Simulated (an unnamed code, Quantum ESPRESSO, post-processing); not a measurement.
# In2O2, 1 layer in a field-effect set-up, part 4 of 8

Wanted: induced charge and band edges of In2O2, 1 layer beside a charged plate.

Quantum ESPRESSO 7.5; plane-wave DFT, PBE, GBRV ultrasoft pseudopotentials; geometry by the unnamed code with PAW datasets.

So far. Step 3 (SCF with pw.x: neutral sheet, no gate): The run needed 21 iterations to bring the estimated error under 1e-07 Ry. Step 6 (Band structure: neutral sheet, no gate): Along this path the valence top lies at K and the conduction bottom at Γ.

## Step 7: Self-consistent run: charge 0.0188 e against a gate

gate = .true. adds a charged plate at zgate that balances tot_charge; a barrier (block_1 to block_2, block_height) keeps the electrons off it, and dipfield leaves the far side free of field. Negative tot_charge adds electrons. The total energies that the log prints beside a gate are not used here.

File g1.in:

```
&control
  prefix = 'g1'
  outdir = './out'
  pseudo_dir = './pseudo'
  calculation = 'scf'
  tprnfor = .true.
  tefield = .true.
  dipfield = .true.
  gate = .true.
/
&system
  ibrav = 0
  nat = 4
  ntyp = 2
  ecutwfc = 40
  ecutrho = 200
  occupations = 'smearing'
  smearing = 'fd'
  degauss = 0.004
  edir = 3
  emaxpos = 0.205443
  eopreg = 0.01
  eamp = 0.0
  zgate = 0.217443
  block = .true.
  block_1 = 0.142463
  block_2 = 0.292424
  block_height = 2.0
  tot_charge = 0.0188
  nbnd = 25
/
&electrons
  conv_thr = 1e-07
  mixing_beta = 0.4
  electron_maxstep = 120
  mixing_mode = 'local-TF'
  startingpot = 'file'
/
ATOMIC_SPECIES
  O   15.9990  o_pbe_v1.2.uspp.F.UPF
  In  114.8180  in_pbe_v1.4.uspp.F.UPF
CELL_PARAMETERS angstrom
  3.44830632654316 -0.00000000000000 0.00000000000000
  -1.72415316327158 2.98632087881698 -0.00000000000000
  0.00000000000000 0.00000000000000 26.67363734690000
ATOMIC_POSITIONS crystal
  O   0.333333333333 0.666666666667 0.416857643141
  In  -0.000000000000 -0.000000000000 0.446417362581
  In  0.000000000000 -0.000000000000 0.553582606515
  O   0.333333333333 0.666666666667 0.583142387763
K_POINTS automatic
  12 12 1 0 0 0
```

Run with:

```bash
cp -r out/g0.save out/g1.save
OMP_NUM_THREADS=1 mpirun -n 4 pw.x -nk 4 -in g1.in > g1.out
```

The log of the run:

```text
[banner, memory and clock lines left out]
Program PWSCF v.7.5 starts
[citation notice left out]

[...]
Message from routine setup:
[...]
bravais-lattice index     =            0
     lattice parameter (alat)  =       6.5164  a.u.
     unit-cell volume          =    1853.6219 (a.u.)^3
     number of atoms/cell      =            4
     number of atomic types    =            2
     number of electrons       =        37.98
     number of Kohn-Sham states=           25
     kinetic-energy cutoff     =      40.0000  Ry
     charge density cutoff     =     200.0000  Ry
     scf convergence threshold =      1.0E-07
     mixing beta               =       0.4000
     number of iterations used =            8  local-TF  mixing
     Exchange-correlation=  SLA  PW   PBX  PBC
                           (   1   4   3   4   0   0   0)

[...]
PseudoPot. # 1 for O  read from file:
     ./pseudo/o_pbe_v1.2.uspp.F.UPF
     Pseudo is Ultrasoft + core correction, Zval =  6.0
     Generated by new atomic code, or converted to UPF format
     Using radial grid of  737 points,  5 beta functions with:
                l(1) =   0
                l(2) =   0
                l(3) =   1
                l(4) =   1
                l(5) =   2
     Q(r) pseudized with  8 coefficients,  rinner =    0.900   0.900   0.900
                                                       0.900   0.900

     PseudoPot. # 2 for In read from file:
     ./pseudo/in_pbe_v1.4.uspp.F.UPF
     Pseudo is Ultrasoft + core correction, Zval = 13.0
     Generated by new atomic code, or converted to UPF format
     Using radial grid of  889 points,  6 beta functions with:
                l(1) =   0
                l(2) =   0
                l(3) =   1
                l(4) =   1
                l(5) =   2
                l(6) =   2
     Q(r) pseudized with  6 coefficients,  rinner =    1.400   1.400   1.400
                                                       1.400   1.400

     atomic species   valence    mass     pseudopotential
     O                 6.00    15.99900     O ( 1.00)
     In               13.00   114.81800     In( 1.00)

      6 Sym. Ops. (no inversion) found

                                    s                        frac. trans.

      isym =  1     identity

 cryst.   s( 1) = (     1          0          0      )
                  (     0          1          0      )
                  (     0          0          1      )

 cart.    s( 1) = (  1.0000000  0.0000000  0.0000000 )
                  (  0.0000000  1.0000000  0.0000000 )
                  (  0.0000000  0.0000000  1.0000000 )

      isym =  2     120 deg rotation - cryst. axis [0,0,1]

 cryst.   s( 2) = (     0          1          0      )
                  (    -1         -1          0      )
                  (     0          0          1      )

 cart.    s( 2) = ( -0.5000000 -0.8660254  0.0000000 )
                  (  0.8660254 -0.5000000  0.0000000 )
                  (  0.0000000  0.0000000  1.0000000 )

      isym =  3     120 deg rotation - cryst. axis [0,0,-1]

 cryst.   s( 3) = (    -1         -1          0      )
                  (     1          0          0      )
                  (     0          0          1      )

 cart.    s( 3) = ( -0.5000000  0.8660254  0.0000000 )
                  ( -0.8660254 -0.5000000  0.0000000 )
                  (  0.0000000  0.0000000  1.0000000 )

      isym =  4     inv. 180 deg rotation - cart. axis [1,0,0]

 cryst.   s( 4) = (    -1          0          0      )
                  (     1          1          0      )
                  (     0          0          1      )

 cart.    s( 4) = ( -1.0000000  0.0000000  0.0000000 )
                  (  0.0000000  1.0000000  0.0000000 )
                  (  0.0000000  0.0000000  1.0000000 )

      isym =  5     inv. 180 deg rotation - cryst. axis [0,1,0]

 cryst.   s( 5) = (     1          1          0      )
                  (     0         -1          0      )
                  (     0          0          1      )

 cart.    s( 5) = (  0.5000000  0.8660254  0.0000000 )
                  (  0.8660254 -0.5000000  0.0000000 )
                  (  0.0000000  0.0000000  1.0000000 )

      isym =  6     inv. 180 deg rotation - cryst. axis [1,1,0]

 cryst.   s( 6) = (     0         -1          0      )
                  (    -1          0          0      )
                  (     0          0          1      )

 cart.    s( 6) = (  0.5000000 -0.8660254  0.0000000 )
                  ( -0.8660254 -0.5000000  0.0000000 )
                  (  0.0000000  0.0000000  1.0000000 )

[...]
number of k points=    19  Fermi-Dirac smearing, width (Ry)=  0.0040
[...]
Dense  grid:    88577 G-vectors     FFT dimensions: (  30,  30, 240)

     Smooth grid:    63209 G-vectors     FFT dimensions: (  27,  27, 216)

     Adding charged plate to compensate the charge of the system - add_gatefield
     see PRB 89, 245406 (2014), works only for 2D systems perpendicular to z
                                i.e. 3rd lattice vector is (0,0,c)

        prefactor of the potential in [Ha a.u.]:     0.003212
               position of the gate within cell:     0.21744
         ion-gate + gate-gate contribution to the total energy:     2.444493
                         gate-gate contribution:     0.000507

        Adding potential to prevent charge spilling into region of the gate
[...]
total energy              =    -329.52203157 Ry
     estimated scf accuracy    <       0.00003149 Ry

[...]
iteration # 11     ecut=    40.00 Ry     beta= 0.40
[...]
[...]
------------------
[...]
negative rho (up, down):  3.631E-04 0.000E+00

[...]
Dipole                0.1679 Ry au,          0.4269 Debye
[...]
total energy              =    -329.52204481 Ry
     estimated scf accuracy    <       0.00000295 Ry

     iteration # 12     ecut=    40.00 Ry     beta= 0.40
[...]
[...]
------------------
[...]
negative rho (up, down):  3.757E-04 0.000E+00

[...]
Dipole                0.1689 Ry au,          0.4292 Debye
[...]
total energy              =    -329.52204535 Ry
     estimated scf accuracy    <       0.00000054 Ry

     iteration # 13     ecut=    40.00 Ry     beta= 0.40
[...]
[...]
------------------
[...]
negative rho (up, down):  3.975E-04 0.000E+00

[...]
Dipole                0.1691 Ry au,          0.4298 Debye
[...]
total energy              =    -329.52204547 Ry
     estimated scf accuracy    <       0.00000015 Ry

     iteration # 14     ecut=    40.00 Ry     beta= 0.40
[...]
[...]
------------------
[...]
negative rho (up, down):  4.146E-04 0.000E+00

[...]
Dipole                0.1695 Ry au,          0.4308 Debye
[...]
End of self-consistent calculation

          k = 0.0000 0.0000 0.0000 (  8033 PWs)   bands (ev):

   -20.6860 -20.6332 -16.5812 -16.5812 -16.5294 -16.5294 -16.5097 -16.3180
   -16.3180 -16.1504 -16.1504 -16.0196  -8.7739  -5.8869  -4.7424  -4.7424
    -4.6805  -4.6805  -3.7420  -2.6345   0.3038   2.9489   3.3582   3.9774
     4.4325

     occupation numbers
     1.0000   1.0000   1.0000   1.0000   1.0000   1.0000   1.0000   1.0000
     1.0000   1.0000   1.0000   1.0000   1.0000   1.0000   1.0000   1.0000
     1.0000   1.0000   1.0000   0.0066   0.0000   0.0000   0.0000   0.0000
     0.0000

          k = 0.0000 0.0962 0.0000 (  8001 PWs)   bands (ev):

   -20.6756 -20.6233 -16.6061 -16.5637 -16.5129 -16.5108 -16.4486 -16.3230
   -16.3178 -16.1648 -16.1519 -15.9887  -8.6990  -5.9522  -5.0054  -4.9193
    -4.8026  -4.7382  -3.6310  -2.3002   0.5223   3.0562   3.4668   4.0712
     4.5312

     occupation numbers
     1.0000   1.0000   1.0000   1.0000   1.0000   1.0000   1.0000   1.0000
     1.0000   1.0000   1.0000   1.0000   1.0000   1.0000   1.0000   1.0000
     1.0000   1.0000   1.0000   0.0000   0.0000   0.0000   0.0000   0.0000
     0.0000

[...]
the Fermi energy is    -2.9078 ev

!    total energy              =    -329.52204539 Ry
     estimated scf accuracy    <       0.00000006 Ry
     smearing contrib. (-TS)   =      -0.00034731 Ry
     internal energy E=F+TS    =    -329.52169808 Ry

     The total energy is F=E-TS. E is the sum of the following terms:
     one-electron contribution =   -2569.22223139 Ry
     hartree contribution      =    1299.11054736 Ry
     xc contribution           =     -90.20011903 Ry
     ewald contribution        =    1028.34541688 Ry
     electric field correction =       0.00019479 Ry
     gate field correction     =       2.44449331 Ry

     convergence has been achieved in  14 iterations

     negative rho (up, down):  4.146E-04 0.000E+00

     Forces acting on atoms (cartesian axes, Ry/au):

     atom    1 type  1   force =     0.00000000   -0.00000000    0.00625815
     atom    2 type  2   force =     0.00000000    0.00000000   -0.00710442
     atom    3 type  2   force =     0.00000000    0.00000000    0.00286237
     atom    4 type  1   force =     0.00000000    0.00000000   -0.00201610
     The non-local contrib.  to forces
     atom    1 type  1   force =     0.00000000    0.00000000    0.82820386
     atom    2 type  2   force =     0.00000000    0.00000000   -0.23434770
     atom    3 type  2   force =     0.00000000    0.00000000    0.24380106
     atom    4 type  1   force =     0.00000000   -0.00000000   -0.78907696
     The ionic contribution  to forces
     atom    1 type  1   force =     0.00000000   -0.00000000  -42.68399236
     atom    2 type  2   force =    -0.00000000    0.00000000  -50.42262416
     atom    3 type  2   force =    -0.00000000    0.00000000   50.42260528
     atom    4 type  1   force =     0.00000000   -0.00000000   42.68401124
     The local contribution  to forces
     atom    1 type  1   force =     0.00000000   -0.00000000   41.90438776
     atom    2 type  2   force =     0.00000000    0.00000000   50.71843356
     atom    3 type  2   force =     0.00000000    0.00000000  -50.60111338
     atom    4 type  1   force =     0.00000000   -0.00000000  -41.87792063
     The core correction contribution to forces
     atom    1 type  1   force =     0.00000000   -0.00000000   -0.00516140
     atom    2 type  2   force =     0.00000000    0.00000000    0.00636913
     atom    3 type  2   force =     0.00000000    0.00000000   -0.00603923
     atom    4 type  1   force =     0.00000000   -0.00000000    0.00484980
     The Hubbard contrib.    to forces
     atom    1 type  1   force =     0.00000000    0.00000000    0.00000000
     atom    2 type  2   force =     0.00000000    0.00000000    0.00000000
     atom    3 type  2   force =     0.00000000    0.00000000    0.00000000
     atom    4 type  1   force =     0.00000000    0.00000000    0.00000000
     The SCF correction term to forces
     atom    1 type  1   force =     0.00000000   -0.00000000   -0.00028054
     atom    2 type  2   force =     0.00000000    0.00000000    0.00014958
     atom    3 type  2   force =    -0.00000000   -0.00000000    0.00079338
     atom    4 type  1   force =     0.00000000    0.00000000    0.00020040

     Gate contribution to forces:
     atom    1 type  1   force =    -0.00000000   -0.00000000   -0.02317271
     atom    2 type  2   force =    -0.00000000   -0.00000000   -0.04527009
     atom    3 type  2   force =    -0.00000000   -0.00000000   -0.02737001
     atom    4 type  1   force =    -0.00000000   -0.00000000   -0.01035349

     Total force =     0.010094     Total SCF correction =     0.000878

[...]
```

Numbers from this step:

- Fermi energy: -2.908 eV

The run needed 14 iterations to bring the estimated error under 1e-07 Ry.

## Step 8: Valence density

File g1.rho.in:

```
&inputpp
  prefix = 'g1'
  outdir = './out'
  filplot = 'g1.rho.dat'
  plot_num = 0
/
```

Run with:

```bash
OMP_NUM_THREADS=1 mpirun -n 4 pp.x -in g1.rho.in > g1.rho.out
```

Read from the output:

* electrons by integration: 37.98 e

The density integrates to 37.981 electrons, as the 37.98 of the input ask.

## Step 9: Potential by pp.x

The potential should show the barrier, the kink at the plate, the step of the dipole correction and a flat far side.

File g1.pot.in:

```
&inputpp
  prefix = 'g1'
  outdir = './out'
  filplot = 'g1.pot.dat'
  plot_num = 11
/
```

Run with:

```bash
OMP_NUM_THREADS=1 mpirun -n 4 pp.x -in g1.pot.in > g1.pot.out
```

The log of the run:

```text
[banner, memory and clock lines left out]
Program POST-PROC v.7.5 starts
[citation notice left out]

[...]
./out/g1.save/

[...]
negative rho (up, down):  4.146E-04 0.000E+00

     Adding external electric field

     Computed dipole along edir(3) :
        Dipole                0.1695 Ry au,          0.4308 Debye
        Dipole field          0.0011 Ry au,

        Potential amp.       -0.1147 Ry
        Total length         49.9018 bohr

     Calling punch_plot, plot_num =  11

     Adding external electric field

     Computed dipole along edir(3) :
        Dipole                0.1695 Ry au,          0.4308 Debye
        Dipole field          0.0011 Ry au,

        Potential amp.       -0.1147 Ry
        Total length         49.9018 bohr

     Writing data to file  g1.pot.dat
     Message from routine chdens:
     namelist plot not found or invalid, exiting
```

Electrostatic potential energy of an electron, with the sawtooth; zero at the Fermi level. The potential energy, planar mean by z:

```
z (Å)  potential energy, planar mean (eV)
  0.0                                6.32
  0.5                                6.32
  1.0                                6.32
  1.5                                6.32
  2.0                                6.32
  2.5                                6.32
  3.0                                6.32
  3.5                                6.32
  4.0                                26.7
  4.5                                33.5
  5.0                                33.5
  5.5                                33.8
  6.0                                35.0
  6.5                                34.9
  7.0                                34.7
  7.5                                33.4
  8.0                                7.17
  8.5                                7.00
  9.0                                6.83
  9.5                                6.59
 10.0                                6.05
 10.5                                3.58
 11.0                               -6.87
 11.5                               -12.7
 12.0                               -13.3
 12.5                               -6.17
 13.0                                1.61
 13.5                                2.49
 14.0                               -2.86
 14.5                               -11.6
 15.0                               -13.3
 15.5                               -10.4
 16.0                               0.978
 16.5                                5.40
 17.0                                6.15
 17.5                                6.29
 18.0                                6.31
 18.5                                6.32
 19.0                                6.32
 19.5                                6.32
 20.0                                6.32
 20.5                                6.32
 21.0                                6.32
 21.5                                6.32
 22.0                                6.32
 22.5                                6.32
 23.0                                6.32
 23.5                                6.32
 24.0                                6.32
 24.5                                6.32
 25.0                                6.32
 25.5                                6.32
 26.0                                6.32
 26.5                                6.32
```

## Step 10: Induced charge

The planar mean oscillates, so the rows of the table below give means over windows of 1 Å about each position, cut where the curve ends. Its maxima inside the range that stand out by 2 % of the span (Å: e/Å³): 11.0: -4.2e-4, 11.9: 2.7e-4, 14.2: 1.1e-4, 15.2: 8.7e-5. Its minima: 10.4: -0.00121, 11.3: -7.2e-4, 13.1: -3.8e-4, 14.6: 5.5e-5, 15.7: -1.2e-4.

Table of planar mean by z; means over each step:

z (Å), planar mean (e/Å³) and a bar from the least value:
```
        5    0.00000 ###########################
        6    0.00000 ###########################
        7    0.00000 ###########################
        8   -0.00002 ###########################
        9   -0.00014 ######################
       10   -0.00080 
       11   -0.00070 ###
       12    0.00007 ##############################
       13   -0.00026 ##################
       14    0.00000 ###########################
       15    0.00006 #############################
       16   -0.00004 ##########################
       17    0.00001 ############################
       18    0.00000 ############################
       19    0.00000 ###########################
       20    0.00000 ###########################
```

Running integral, electrons below z against z:

```
z (Å)  running integral, electrons below z (e/Å²)
    6                                     -5.0e-8
    7                                     -8.6e-7
    8                                     -1.0e-5
    9                                     -6.9e-5
   10                                     -4.8e-4
   11                                    -0.00140
   12                                    -0.00164
   13                                    -0.00171
   14                                    -0.00190
   15                                    -0.00182
   16                                    -0.00184
   17                                    -0.00183
   18                                    -0.00183
   19                                    -0.00183
   20                                    -0.00183
   21                                    -0.00183
   22                                    -0.00183
   23                                    -0.00183
   24                                    -0.00183
   25                                    -0.00183
   26                                    -0.00183
```

[end of part 4 of 8]

[Logs are printed without paths, hosts, clocks, repeated set-up lines and the standing remarks that a program may print on its own settings, such as how far it seeks lower states.]

[Hosts, paths, dates, database ids (printed as entryN), source tags and the programs' standing remarks are cut or masked in the printed files.]

[Maps of the electrostatic potential energy from the unnamed code leave out the sawtooth potential of an applied field or a dipole correction, so their vacuum need not be flat; planar profiles and work functions include it.]
